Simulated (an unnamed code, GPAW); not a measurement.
# Si(111) with OH, oxygen in 1 back bond: bands and core levels, part 2 of 5

What would XPS and angle-resolved spectra of Si(111) with OH, oxygen in 1 back bond look like?

The unnamed code and GPAW 26.7.0; DFT, PBE, plane-wave PAW, default files, scalar-relativistic (the session's first sound run).

So far: The starting structure; Relaxation.

In doubt: warnings of the run leave room for a lower electronic state (step 2), so energies may not be the lowest and differences between runs may mislead.

### Step 2. Relaxation (continued)

The steps of the relaxation (22 of 28):

```
step  energy less that of the first step (eV)  largest force component (eV/Å)
   1                                   0.0000                         21.0462
   2                                  -4.6696                          8.9099
   4                                  -6.7102                          0.7670
   5                                  -6.8179                          0.5159
   6                                  -6.9169                          0.6821
   7                                  -6.9820                          0.8482
   9                                  -7.0773                          0.4866
  10                                  -7.1064                          0.7279
  11                                  -7.1322                          0.9854
  13                                  -7.2211                          0.1043
  14                                  -7.2312                          0.0745
  15                                  -7.2319                          0.1457
  16                                  -7.2257                          0.2041
  18                                  -7.2344                          0.2320
  19                                  -7.2367                          0.0219
  20                                  -7.2367                          0.0219
  22                                  -7.2371                          0.0885
  23                                  -7.2373                          0.0444
  24                                  -7.2375                          0.0130
  25                                  -7.2377                          0.0416
  27                                  -7.2339                          0.2556
  28                                  -7.2378                          0.0229
```

Relaxation steps 16, 26, 27 were tried and not accepted.

The atoms that moved most (Å):

```
atom      dx      dy      dz  length
  H1  -0.153  -1.760  -0.421   1.816
  O5  -0.035  -1.158  -0.206   1.176
  H3  -0.408   0.866  -0.353   1.021
  H2  -0.651   0.735  -0.208   1.003
Si10  -0.016  -0.438   0.008   0.439
  O8  -0.066   0.186  -0.324   0.379
  H4  -0.069   0.209  -0.301   0.373
  O7  -0.100   0.146  -0.303   0.351
```

Final coordinates:

```cif
data_structure
_symmetry_space_group_name_H-M 'P 1'
_symmetry_Int_Tables_number 1
_cell_length_a 7.6792
_cell_length_b 7.6792
_cell_length_c 24.9338
_cell_angle_alpha 90.000
_cell_angle_beta 90.000
_cell_angle_gamma 60.000
_cell_volume 1273.35
loop_
_atom_site_label
_atom_site_type_symbol
_atom_site_fract_x
_atom_site_fract_y
_atom_site_fract_z
_atom_site_occupancy
H1 H 0.22703 0.73530 0.70239 1
H2 H 0.47455 0.11046 0.71093 1
H3 H 0.99629 0.63025 0.70510 1
H4 H 0.58993 0.53142 0.70718 1
O5 O 0.08244 0.82592 0.69494 1
O6 O 0.49722 0.99227 0.69105 1
O7 O 0.97603 0.52194 0.69107 1
O8 O 0.47745 0.52791 0.69022 1
O9 O 0.89741 0.17751 0.64392 1
Si10 Si 0.03088 0.93410 0.63455 1
Si11 Si 0.49706 0.01032 0.62406 1
Si12 Si 0.99340 0.51321 0.62404 1
Si13 Si 0.48849 0.52074 0.62167 1
Si14 Si 0.82114 0.35596 0.59642 1
Si15 Si 0.32819 0.34426 0.59293 1
Si16 Si 0.82684 0.83749 0.58954 1
Si17 Si 0.32944 0.84836 0.58968 1
Si18 Si 0.83751 0.32449 0.50035 1
Si19 Si 0.33295 0.33474 0.49785 1
Si20 Si 0.83271 0.83275 0.49585 1
Si21 Si 0.33389 0.83403 0.49586 1
Si22 Si 0.16698 0.16752 0.46528 1
Si23 Si 0.66594 0.16659 0.46531 1
Si24 Si 0.16681 0.66666 0.46512 1
Si25 Si 0.66994 0.65985 0.46601 1
Si26 Si 0.16667 0.16667 0.37073 1
Si27 Si 0.66667 0.16667 0.37073 1
Si28 Si 0.16667 0.66667 0.37073 1
Si29 Si 0.66667 0.66667 0.37073 1
Si30 Si 0.00000 0.00000 0.33930 1
Si31 Si 0.50000 0.00000 0.33930 1
Si32 Si 0.00000 0.50000 0.33930 1
Si33 Si 0.50000 0.50000 0.33930 1
H34 H 0.00000 0.00000 0.28074 1
H35 H 0.50000 0.00000 0.28074 1
H36 H 0.00000 0.50000 0.28074 1
H37 H 0.50000 0.50000 0.28074 1
```

This step gave:

```
free energy                                                         : -18225.4902 eV
Fermi energy                                                        : 0.3147 eV
symmetry operations                                                 : 1
gap on the k-mesh                                                   : 1.025 eV
ionisation potential, upper face                                    : 4.934 eV
upper vacuum level less the lowest empty level (Kohn–Sham affinity) : 3.909 eV
ionisation potential, lower face                                    : 4.607 eV
```

The relaxation ends 196 meV an atom lower, with a largest force component of 0.023 eV/Å on the free atoms.

### Step 3. Bands by layer

The main run: bands along the zone's path, each state's share in the top and middle regions, the DOS and the planar potential. The cell holds 4 small cells, so the bands are unfolded.

input.yaml reads:

```yaml
crystal:
  lattice:
    - [7.6791796437, 0.0, 0.0]
    - [3.8395898218, 6.6503646517, 0.0]
    - [0.0, 0.0, 24.9337769138]
  atoms:
    - { symbol: H, position: [0.2270258809, -0.2647044572, 0.7023872073] }
    - { symbol: H, position: [0.4745525528, 0.1104646223, 0.7109304461] }
    - { symbol: H, position: [-0.0037139086, 0.6302511485, 0.7050991994] }
    - { symbol: H, position: [0.5899311774, 0.5314206517, 0.7071815346] }
    - { symbol: O, position: [0.0824411778, -0.1740813664, 0.6949353345] }
    - { symbol: O, position: [0.4972156301, -0.0077339159, 0.6910525988] }
    - { symbol: O, position: [-0.0239678791, 0.5219388989, 0.6910718787] }
    - { symbol: O, position: [0.4774537437, 0.5279072369, 0.6902245206] }
    - { symbol: O, position: [0.8974073356, 0.1775124684, 0.6439175354] }
    - { symbol: Si, position: [0.030878374, -0.0659035058, 0.6345471629] }
    - { symbol: Si, position: [0.4970615111, 0.0103168527, 0.6240636379] }
    - { symbol: Si, position: [-0.0065970982, 0.5132054529, 0.6240382267] }
    - { symbol: Si, position: [0.4884889335, 0.5207358025, 0.6216725392] }
    - { symbol: Si, position: [0.8211435435, 0.3559599766, 0.5964199801] }
    - { symbol: Si, position: [0.3281877003, 0.3442621155, 0.5929258333] }
    - { symbol: Si, position: [0.8268366935, 0.8374905902, 0.5895401348] }
    - { symbol: Si, position: [0.3294350056, 0.8483592862, 0.5896833572] }
    - { symbol: Si, position: [0.8375129342, 0.3244945807, 0.5003493265] }
    - { symbol: Si, position: [0.3329488339, 0.3347364538, 0.4978515448] }
    - { symbol: Si, position: [0.8327058425, 0.8327486315, 0.4958482779] }
    - { symbol: Si, position: [0.3338908818, 0.8340250486, 0.4958567232] }
    - { symbol: Si, position: [0.1669835939, 0.1675231582, 0.4652782568] }
    - { symbol: Si, position: [0.665941773, 0.1665910567, 0.4653063778] }
    - { symbol: Si, position: [0.1668050319, 0.6666593653, 0.4651224207] }
    - { symbol: Si, position: [0.6699368199, 0.6598504662, 0.4660104139] }
    - { symbol: Si, position: [0.166666667, 0.166666667, 0.370732161] }
    - { symbol: Si, position: [0.666666667, 0.166666667, 0.370732161] }
    - { symbol: Si, position: [0.166666667, 0.666666667, 0.370732161] }
    - { symbol: Si, position: [0.666666667, 0.666666667, 0.370732161] }
    - { symbol: Si, position: [0.0, 0.0, 0.339298776] }
    - { symbol: Si, position: [0.5, 0.0, 0.339298776] }
    - { symbol: Si, position: [0.0, 0.5, 0.339298776] }
    - { symbol: Si, position: [0.5, 0.5, 0.339298776] }
    - { symbol: H, position: [0.0, 0.0, 0.280743668] }
    - { symbol: H, position: [0.5, 0.0, 0.280743668] }
    - { symbol: H, position: [0.0, 0.5, 0.280743668] }
    - { symbol: H, position: [0.5, 0.5, 0.280743668] }
kpoints:
  mp_grid: { grid: [3, 3, 1] }
scf:
  occupations: { method: fermi_dirac, width: 0.02 }
  n_extra_bands: 36
hamiltonian:
  xc: pbe
  pseudopotentials: { kind: paw }
output:
  forces: true
  write_potential: true
  volumetric_format: []
  dos:
    projected:
      site_lists:
        adsorbate: [4, 0, 8, 5, 1, 6, 2, 7, 3]
        layer_1: [9, 10, 11, 12]
        layer_2: [13, 14, 15, 16]
        layer_3: [17, 18, 19, 20]
        middle: [21, 22, 23, 24]
        other_layers: [25, 26, 27, 28, 29, 30, 31, 32, 33, 34, 35, 36]
    de: 0.05
    e_range: [-30, 12]
    method: { smearing: { sigma: 0.12, scheme: gaussian } }
  eigenstates:
    kpoints:
      - [0.33333333, -0.33333333, 0.0]
      - [0.25, -0.375, 0.0]
      - [0.16666667, -0.41666667, 0.0]
      - [0.08333333, -0.45833333, 0.0]
      - [0.0, 0.5, 0.0]
      - [-0.08333333, 0.45833333, 0.0]
      # [... 29 more points ...]
      - [0.25, 0.5, 0.0]
      - [0.29166667, -0.41666667, 0.0]
    e_range: [-8.0, 6.0]
    unfold:
      supercell_matrix: [[2, 0, 0], [0, 2, 0], [0, 0, 1]]
      layers:
        axis: 3
        edges: [0.120319, 0.387675, 0.393951, 0.597723, 0.609045, 0.871352]
efield:
  axis: 3
  dipole_correction: true
```

Run with:

```console
dft run input.yaml --threads 8 --pin off --max-ram 24576MiB --backend cpu --events-out ev --progress --plain --runs-dir out
```

Numbers of over 12 decimals in the logs are rounded to 6 here.

What it wrote:

```text
[...]
Crystal: 37 atoms, lattice volume = 1273.352 Å³
Basis set: ecut = 420 eV, 24833 PW (Γ), exchange–correlation on 108×108×360 points (8 copies of the dense FFT grid, shifted against one another)
Bands: 103, of which v1, the nominal top of the filled ones, is band 67 counted from 1 (66 counted from 0)
Symmetry: 1 space group operations
[...]
k-points: 5 of 9 (time reversal used)
[...]
SCF iter   1: F=—  HF=-18225.578953 eV  |F-HF|=—  |Δ(HF+E_count)|=         —  Δρ=2.59e-3  dr2=5.98e-1  ethr=1.77e-3  p=-0.084 e·Å  D=-1.19e-2 V/Å  ΔV_dip=0.30 eV  dr2_dipole=3.35e-3  V_vac-E_F(+/−)=3.99/3.69 eV  ⟨swp⟩=8.2  Hψ=2875  notcnv=0  defer=41
[...]
SCF iter   9: F=-18225.490159 eV  HF=-18225.490159 eV  |F-HF|=4.94e-9  |Δ(HF+E_count)|=   2.20e-7  Δρ=2.33e-6  dr2=6.19e-8  ethr=7.46e-11  p=-0.092 e·Å  D=-1.31e-2 V/Å  ΔV_dip=0.33 eV  dr2_dipole=1.90e-9  V_vac-E_F(+/−)=4.41/4.08 eV  ⟨swp⟩=23.6  Hψ=5529  notcnv=0
SCF 1 converged in 9 iterations: F = -18225.490159 eV  dr2 = 6.19e-8
[...]
NSCF: frozen V_eff on 37 k-points
efield: sawtooth ramp at fractional position 0.9458 (kept from the solve that this one continues, or follows in the run), width 0.1000; the density the first Hamiltonian is built on has a dipole p = -0.092 e·Å; the dipole correction subtracts the counter field D = -1.31e-2 V/Å, which shifts the + side's vacuum level by +0.33 eV against the − side's; the planar-averaged density in the ramp window peaks in size at 1.9e-6 e/Å³
[...]
SCF converged after 9 iterations
Free energy (F): -18225.490159 eV
[...]
Internal energy: -18225.490159 eV  (E = F + TS)
E sigma→0 (E₀):  -18225.490159 eV
Fermi energy:    0.316140 eV
Dipole field:    D = -0.013099 V/Å  (p = -0.092176 e·Å, saw-weighted, corrected)
Work function:   Φ+ = 4.4110 eV   Φ− = 4.0844 eV
[...]
--- Forces (eV/Å), atoms counted from 1 ---
  atom   1  H      0.00664847     0.00284437    -0.00398891
  atom   2  H     -0.00964426    -0.01806944    -0.00605180
  atom   3  H     -0.00708715     0.00002856    -0.00155095
  atom   4  H     -0.00093539    -0.00082752     0.00164081
  atom   5  O     -0.00381035    -0.00248210     0.00512522
  atom   6  O      0.01035444     0.02277799     0.00680829
  atom   7  O      0.00590081     0.00122612     0.00370825
  atom   8  O      0.00251798    -0.00047018     0.00021808
  atom   9  O      0.00213301    -0.00107388    -0.00248195
  atom  10  Si    -0.00134161    -0.00063717    -0.00187050
  atom  11  Si    -0.00280717    -0.00236747     0.00047341
  atom  12  Si    -0.00111383     0.00252622    -0.00353950
  atom  13  Si    -0.00290263    -0.00075026    -0.00197651
  atom  14  Si    -0.00009739    -0.00016787     0.00197255
  atom  15  Si     0.00010457    -0.00006162    -0.00003896
  atom  16  Si     0.00056529     0.00093377     0.00028941
  atom  17  Si     0.00088936    -0.00073538    -0.00015985
  atom  18  Si    -0.00123785     0.00045814     0.00079498
  atom  19  Si     0.00018165     0.00003836     0.00040083
  atom  20  Si    -0.00005808     0.00076041     0.00013040
  atom  21  Si    -0.00087431    -0.00143424     0.00067044
  atom  22  Si     0.00002536     0.00043532     0.00024718
  atom  23  Si    -0.00014479     0.00007867    -0.00027855
  atom  24  Si     0.00014380    -0.00000006    -0.00053064
  atom  25  Si    -0.00018227    -0.00017961     0.00014385
  atom  26  Si    -0.00544554     0.07986241    -0.09969697
  atom  27  Si     0.00993327     0.06689571    -0.09341333
  atom  28  Si     0.01121066    -0.01714134    -0.13536472
  atom  29  Si    -0.01358753    -0.13547255     0.02099209
  atom  30  Si    -0.00286534    -0.00781163     0.86859139
  atom  31  Si     0.00178474     0.03247818     0.91355843
  atom  32  Si    -0.00554790    -0.01030455     0.81345675
  atom  33  Si     0.00595946    -0.00363625     0.80711068
  atom  34  H      0.00202651     0.00328726    -0.77170364
  atom  35  H     -0.00020461    -0.02390205    -0.76664966
  atom  36  H      0.00584200     0.00945432    -0.77797046
  atom  37  H     -0.00633394     0.00343233    -0.77891844
  max |Σ_I F_I| component: 1.48e-4 eV/Å
--- Band table (eV; the first three rows and the last of 5) ---
  k-point 0: bands = [... 63 lower, -0.8181, -0.6175, -0.3685, -0.2076, 0.8181, 0.8825, 0.9366, 1.3103, ... 32 higher]
  k-point 1: bands = [... 63 lower, -1.4226, -1.1498, -0.8126, -0.2066, 0.9868, 1.3784, 1.6846, 1.7402, ... 32 higher]
  k-point 2: bands = [... 63 lower, -1.4734, -1.2430, -0.9953, -0.7054, 1.0424, 1.5449, 1.6814, 1.7668, ... 32 higher]
  k-point 4: bands = [... 63 lower, -1.6264, -1.4687, -1.4071, -0.9435, 1.6522, 1.9701, 2.1743, 2.2954, ... 32 higher]
```

It took 3.7 min on 8 threads of Arm Neoverse V1, shared host; peak memory 7.6 GiB.

Reading the cycles: dr2 is the Hartree energy of the density residual (eV), the measure of convergence; HF is the Harris–Foulkes estimate of the energy, which meets the free energy F at convergence.

This step gave:

- Fermi energy: 0.3161 eV
- zero of energy: valence-band maximum
- share of occupied states in no projected shell: 0.012 of the occupied states in the window
- ionisation potential, upper face: 4.933 eV

A(k,E), total over k along the path and E. Zero: valence-band maximum.

Ten even steps from '0' (0.06 eV⁻¹) to '9' (5.60 eV⁻¹), each cell a mean:
```
333556567843333595333211112543
223468865585457985444443334422
001234566569998743211122333210
221112345666765333432222245322
433444444565456532233222232234
222211111123432233234543432222
000000000001110001222233310000
000000000000000000001111000000
000000000000110000000000000000
000000000135764210000000000000
000000013567776433211111000000
001123355554235654443322211000
222222343441112444444444443322
222234334300000233233444443222
344554443111111123322211244443
455544443333333333443333334544
554433332221111223334444445555
222233322222222222221111111222
112223211110000111222100000111
111221011100000111112211111111
333112222222222222222233334433
112210000000000000001223322211
```
Columns: k along the path (Å⁻¹) from 0 to 2.58; rows upwards: E (eV) from -7.18 to 4.99.

A(k,E), top over k along the path and E. Zero: valence-band maximum.

Values in eV⁻¹, 12 rows by 16 columns, each cell a mean:
```
0.43 0.39 0.47 0.66 0.85 0.97 0.72 0.79 1.02 0.70 0.45 0.34 0.25 0.26 0.47 0.43
0.16 0.23 0.30 0.39 0.45 0.48 0.68 0.64 0.41 0.35 0.28 0.27 0.31 0.33 0.24 0.16
0.29 0.28 0.29 0.31 0.38 0.42 0.39 0.39 0.39 0.31 0.30 0.24 0.21 0.25 0.27 0.29
0.07 0.08 0.08 0.07 0.09 0.19 0.29 0.26 0.18 0.17 0.18 0.23 0.25 0.18 0.10 0.08
0.02 0.05 0.04 0.02 0.02 0.04 0.15 0.09 0.04 0.03 0.03 0.03 0.04 0.03 0.02 0.02
0.09 0.07 0.10 0.14 0.25 0.49 0.56 0.57 0.39 0.22 0.19 0.18 0.18 0.13 0.11 0.09
0.32 0.33 0.38 0.47 0.50 0.42 0.27 0.32 0.48 0.49 0.42 0.38 0.36 0.37 0.33 0.33
0.41 0.41 0.42 0.44 0.43 0.30 0.27 0.27 0.34 0.45 0.44 0.41 0.39 0.42 0.43 0.42
0.89 0.91 0.91 0.95 1.00 1.07 1.13 1.11 1.05 0.98 0.97 1.05 1.10 1.03 0.90 0.89
0.75 0.81 0.90 0.86 0.78 0.75 0.71 0.71 0.70 0.69 0.66 0.61 0.58 0.66 0.82 0.77
0.52 0.49 0.41 0.37 0.36 0.34 0.31 0.32 0.36 0.45 0.51 0.45 0.36 0.35 0.39 0.50
0.39 0.36 0.26 0.19 0.16 0.16 0.18 0.19 0.20 0.23 0.28 0.39 0.50 0.51 0.45 0.40
```
Columns: k along the path (Å⁻¹) from 0 to 2.58; rows upwards: E (eV) from -7.18 to 4.99.

A(k,E), middle over k along the path and E. Zero: valence-band maximum.

Ten even steps from '0' (0.03 eV⁻¹) to '9' (2.28 eV⁻¹), each cell a mean:
```
334766556843223584222221112543
223589974463224776555554334432
012335677669999854322223443310
222122456789997534542222357432
555666666786567643344222344345
333321111224543343334654454443
000000000001210012443345520000
000000000000000000001222000000
000000000000110000000000000000
000000000136664310000000000000
000000013567996433221111100000
011223466676458875444322211000
333323444552124555554555554444
333345445400000233335666554333
334565442000000023322211344443
223322321111111112222222223322
444322222110000112222211223444
221123211111111111221000001122
111222100000000000122100000001
222321000000000000012210001112
333112222222222222222233344444
222210000000000000001223332222
```
Columns: k along the path (Å⁻¹) from 0 to 2.58; rows upwards: E (eV) from -7.18 to 4.99.

A(k,E), bottom over k along the path and E. Zero: valence-band maximum.

Ten even steps from '_' (0.01 eV⁻¹) to '@' (2.30 eV⁻¹), each cell a mean:
```
------==++++++++++++::........--##==------::....____::====--
..::::--++****++==++##==----++%%##++--------::::::::--==::..
____..::::--==++++==**@@@@@@%%++--::..........::::::--..____
......__....::--==++====++++==::::::::::..........----::....
::::::::::::::::::--====----====--::..::........::--....::::
______________________::--::....::::::::--==------::....____
____________________________________........::::::__________
____________________________________________..______________
________________________..__________________________________
____________________::==**++--::..__________________________
________________::--++++==++++----::..______________________
________....::--======::..::--==----------::::....__________
__________..::--::--::..____..::--::::::::--------::....____
........::==--::--::__________..::::....::::::::::----......
::::--==++--::--::______________..::::..________..::::--::::
====++==::::--::____..........____..----............--======
++==------::......______________......::----======------==++
________________________....________..______________________
__________....______________________....____________________
______....____________________________......________________
..::::....::::::::::::::::::::::::::::::....................
..____....______________________________..::::::::::........
```
Columns: k along the path (Å⁻¹) from 0 to 2.58; rows upwards: E (eV) from -7.18 to 4.99.

[end of part 2 of 5]

[Logs are printed without paths, hosts, clocks, repeated set-up lines and the standing remarks that a program may print on its own settings, such as how far it seeks lower states.]

[Hosts, paths, dates, database ids (printed as entryN), source tags and the programs' standing remarks are cut or masked in the printed files.]

[Maps of the electrostatic potential energy from the unnamed code leave out the sawtooth potential of an applied field or a dipole correction, so their vacuum need not be flat; work functions include it.]
